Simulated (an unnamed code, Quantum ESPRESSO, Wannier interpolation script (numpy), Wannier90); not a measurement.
# free-standing square Re monolayer, spacing 2.904 A: anomalous Hall and Nernst conductivities from Wannier functions, part 2 of 3

How large a transverse current does the Berry curvature of free-standing square Re monolayer, spacing 2.904 A drive, and how does it follow the filling?

Quantum ESPRESSO and Wannier90; PBE, plane waves, spinors with spin–orbit coupling; Wannier interpolation.

So far. Step 2 (The state with spin–orbit coupling): The run ends ferromagnetic, in the typed pattern.

**7. Check of the interpolation**

Level of this step: PBE plane-wave DFT on spinors with spin-orbit coupling, PseudoDojo norm-conserving fully relativistic potentials; Wannier interpolation (Wannier90).

Before any sum the model is held against the path.

File w.win:

```
(the same file with)
geninterp = true
```

Command:

```console
$ OMP_NUM_THREADS=1 postw90.x w > geninterp.out
```

Log:

```text
[excerpt: banners, tables of k-points and intermediate centres left out]
                                    SYSTEM
                                    ------
                              Lattice Vectors (Ang)
                    a_1     2.904000   0.000000   0.000000
                    a_2     0.000000   2.904000   0.000000
                    a_3     0.000000   0.000000  14.000000
                   Unit Cell Volume:     118.06502  (Ang^3)
                        Reciprocal-Space Vectors (Ang^-1)
                    b_1     2.163631   0.000000   0.000000
                    b_2     0.000000   2.163631   0.000000
                    b_3     0.000000   0.000000   0.448799
 *----------------------------------------------------------------------------*
 |   Site       Fractional Coordinate          Cartesian Coordinate (Ang)     |
 +----------------------------------------------------------------------------+
 | re   1   0.00000   0.00000   0.50000   |    0.00000   0.00000   7.00000    |
 *----------------------------------------------------------------------------*
 *-------------------------------- POSTW90 -----------------------------------*
 |  Number of Wannier Functions               :                18             |
 |  Number of electrons per state             :                 1             |
 |  Scissor shift applied to conduction bands :             0.000             |
 |  Number of valence bands                   :       not defined             |
 |  Fermi energy (eV)                         :             0.000             |
 |  Output verbosity (1=low, 5=high)          :                 1             |
 |  Timing Level (1=low, 5=high)              :                 1             |
 |  Optimisation (0=memory, 3=speed)          :                 3             |
[... cut ...]
 *----------------------------------------------------------------------------*
 *----------------------------------------------------------------------------*
 *------------------------Generic Band Interpolation--------------------------*
 |  Compute Properties at given k-points      :                 T             |
 |  Calculate band gradients                  :                 F             |
 |  Write data into a single file             :                 T             |
 *----------------------------------------------------------------------------*
 *---------------------------------- K-MESH ----------------------------------*
 +----------------------------------------------------------------------------+
 |                    Distance to Nearest-Neighbour Shells                    |
 |                    ------------------------------------                    |
 |          Shell             Distance (Ang^-1)          Multiplicity         |
 |          -----             -----------------          ------------         |
 +----------------------------------------------------------------------------+
 | The b-vectors are chosen automatically                                     |
 | The following shells are used:                       1,  2                 |
 +----------------------------------------------------------------------------+
 |                        Shell   # Nearest-Neighbours                        |
 |                        -----   --------------------                        |
 |                          1               4                                 |
 |                          2               2                                 |
 +----------------------------------------------------------------------------+
 | Completeness relation is fully satisfied [Eq. (B1), PRB 56, 12847 (1997)]  |
 +----------------------------------------------------------------------------+
 |                  b_k Vectors (Ang^-1) and Weights (Ang^2)                  |
 |                  ----------------------------------------                  |
 |            No.         b_k(x)      b_k(y)      b_k(z)        w_b           |
 |            ---        --------------------------------     --------        |
 +----------------------------------------------------------------------------+
 |                           b_k Directions (Ang^-1)                          |
 |                           -----------------------                          |
 |            No.           x           y           z                         |
 |            ---        --------------------------------                     |
 +----------------------------------------------------------------------------+
 Reading restart information from file w.chk :
 written on   at 22:14:02 ... done
 *---------------------------------------------------------------------------*
 |                      Generic Band Interpolation routines                  |
 *---------------------------------------------------------------------------*
 |                                All done.                                  |
 *---------------------------------------------------------------------------*
 All done: postw90 exiting
```

Wannier model against the run's bands. Electronic bands along the path, in eV, zero at the Fermi level; # counts the bands kept:

| point | #4 | #5 | #6 | #7 | #8 | #9 | #10 | #11 |
| --- | --- | --- | --- | --- | --- | --- | --- | --- |
| Γ | -2.83 | -1.91 | -0.47 | 0.73 | 0.86 | 0.93 | 1.34 | 1.46 |
| halfway | -1.68 | -1.47 | -1.38 | -0.56 | 0.17 | 0.89 | 0.95 | 1.46 |
| X | -1.76 | -0.95 | 0.06 | 0.38 | 0.67 | 1.03 | 1.22 | 1.33 |
| halfway | -1.37 | -1.03 | -0.72 | -0.61 | -0.40 | 0.34 | 1.25 | 3.65 |
| M | -1.34 | -1.14 | -0.67 | -0.16 | 1.63 | 3.46 | 3.96 | 4.61 |
| halfway | -1.32 | -1.21 | -0.95 | -0.52 | -0.41 | 0.05 | 0.35 | 0.43 |
| Γ | -2.83 | -1.91 | -0.47 | 0.73 | 0.86 | 0.93 | 1.34 | 1.46 |

The same for DFT:

| point | #4 | #5 | #6 | #7 | #8 | #9 | #10 | #11 |
| --- | --- | --- | --- | --- | --- | --- | --- | --- |
| Γ | -2.83 | -1.91 | -0.47 | 0.73 | 0.86 | 0.93 | 1.34 | 1.46 |
| X | -1.73 | -0.94 | 0.05 | 0.38 | 0.67 | 0.98 | 1.16 | 1.33 |
| M | -1.34 | -1.14 | -0.66 | -0.16 | 1.64 | 3.47 | 3.95 | 4.46 |
| Γ | -2.83 | -1.91 | -0.47 | 0.73 | 0.86 | 0.93 | 1.34 | 1.46 |

Numbers from this step:

* miss along the path near the Fermi energy, r.m.s.: 0.0184 eV
* miss along the path near the Fermi energy, largest: 0.0994 eV

**8. Hall conductivity by postw90**

postw90 sums the same curvature point by point at zero temperature, here on a coarse mesh as a check of size and sign.

File w.win:

```
(the same file with)
berry = true
berry_task = ahc
berry_kmesh = 55 55 1
berry_curv_adpt_kmesh = 3
berry_curv_adpt_kmesh_thresh = 100
fermi_energy_min = -2.2666
fermi_energy_max = -0.2666
fermi_energy_step = 0.1
```

Command:

```console
$ OMP_NUM_THREADS=1 mpirun -n 2 postw90.x w > ahc.out
```

Log:

```text
[excerpt: banners, tables of k-points and intermediate centres left out]
                                    SYSTEM
                                    ------
                              Lattice Vectors (Ang)
                    a_1     2.904000   0.000000   0.000000
                    a_2     0.000000   2.904000   0.000000
                    a_3     0.000000   0.000000  14.000000
                   Unit Cell Volume:     118.06502  (Ang^3)
                        Reciprocal-Space Vectors (Ang^-1)
                    b_1     2.163631   0.000000   0.000000
                    b_2     0.000000   2.163631   0.000000
                    b_3     0.000000   0.000000   0.448799
 *----------------------------------------------------------------------------*
 |   Site       Fractional Coordinate          Cartesian Coordinate (Ang)     |
 +----------------------------------------------------------------------------+
 | re   1   0.00000   0.00000   0.50000   |    0.00000   0.00000   7.00000    |
 *----------------------------------------------------------------------------*
 *-------------------------------- POSTW90 -----------------------------------*
 |  Number of Wannier Functions               :                18             |
 |  Number of electrons per state             :                 1             |
 |  Scissor shift applied to conduction bands :             0.000             |
 |  Number of valence bands                   :       not defined             |
 |  Fermi energy     :      21 steps from   -2.267 to   -0.267 eV             |
 |  Output verbosity (1=low, 5=high)          :                 1             |
 |  Timing Level (1=low, 5=high)              :                 1             |
 |  Optimisation (0=memory, 3=speed)          :                 3             |
[... cut ...]
 ==========    -0.0000    -0.0000  -689.8366
 Fermi energy (ev):   -1.2666
  Points triggering refinement:   16( 0.53%)
 AHC (S/cm)       x          y          z
 ==========     0.0000    -0.0000  -766.4102
 Fermi energy (ev):   -1.1666
  Points triggering refinement:    8( 0.26%)
 AHC (S/cm)       x          y          z
 ==========    -0.0000     0.0000  -748.3356
 Fermi energy (ev):   -1.0666
  Points triggering refinement:    8( 0.26%)
 AHC (S/cm)       x          y          z
 ==========     0.0000     0.0000  -614.9672
 Fermi energy (ev):   -0.9666
  Points triggering refinement:   12( 0.40%)
 AHC (S/cm)       x          y          z
 ==========    -0.0000    -0.0000  -523.6950
 Fermi energy (ev):   -0.8666
  Points triggering refinement:    0( 0.00%)
 AHC (S/cm)       x          y          z
 ==========    -0.0000    -0.0000  -303.2093
 Fermi energy (ev):   -0.7666
  Points triggering refinement:    4( 0.13%)
 AHC (S/cm)       x          y          z
 ==========    -0.0000    -0.0000  -171.1708
 Fermi energy (ev):   -0.6666
  Points triggering refinement:    4( 0.13%)
 AHC (S/cm)       x          y          z
 ==========    -0.0000    -0.0000  -274.1299
 Fermi energy (ev):   -0.5666
  Points triggering refinement:   12( 0.40%)
 AHC (S/cm)       x          y          z
 ==========    -0.0000    -0.0000  -738.2547
 Fermi energy (ev):   -0.4666
  Points triggering refinement:    9( 0.30%)
 AHC (S/cm)       x          y          z
 ==========     0.0000    -0.0000  -465.9995
 Fermi energy (ev):   -0.3666
  Points triggering refinement:    5( 0.17%)
 AHC (S/cm)       x          y          z
 ==========    -0.0000    -0.0000  -339.3657
 Fermi energy (ev):   -0.2666
  Points triggering refinement:    4( 0.13%)
 AHC (S/cm)       x          y          z
 ==========     0.0000    -0.0000  -163.6765
 All done: postw90 exiting
```

T = 0 K, mesh [55, 55, 1]. Anomalous Hall conductivity, xy against shift of the Fermi energy, zero at the Fermi energy typed for the model:

| shift of the Fermi energy (eV) | anomalous Hall conductivity, xy (e²/h) |
| --- | --- |
| -1.000 | -0.852 |
| -0.900 | -1.66 |
| -0.800 | -0.981 |
| -0.700 | -0.755 |
| -0.600 | -0.907 |
| -0.500 | 0.952 |
| -0.400 | 0.754 |
| -0.300 | -0.324 |
| -0.200 | -1.65 |
| -0.100 | -2.49 |
| 0.000 | -2.77 |
| 0.100 | -2.70 |
| 0.200 | -2.22 |
| 0.300 | -1.89 |
| 0.400 | -1.10 |
| 0.500 | -0.619 |
| 0.600 | -0.991 |
| 0.700 | -2.67 |
| 0.800 | -1.68 |
| 0.900 | -1.23 |
| 1.000 | -0.592 |

The scan is centred on the Fermi energy typed for the model. At zero temperature and on this coarse mesh it is a rough check: at zero shift it gives -2.770 against -2.472 from the script's dense sum, whose Fermi energy is moved by -102 meV.

(Continued in part 3 of 3.)

[Logs and program files are shortened in this print: banners, set-up blocks, solver, clock and traceback lines can be left out without a mark of their own.]

[Logs are printed without paths, hosts, clocks, repeated set-up lines and the standing remarks that a program may print on its own settings, such as how far it seeks lower states.]

[Hosts, paths, dates, database ids (printed as entryN), source tags and the programs' standing remarks are cut or masked in the printed files.]

[Where a cell is said to come from a database of computed structures, the database is the Materials Project.]

[Lattice constants of own cells that a recipe calls measured were typed without a cited source.]

[This study's Quantum ESPRESSO runs used version 7.5.]
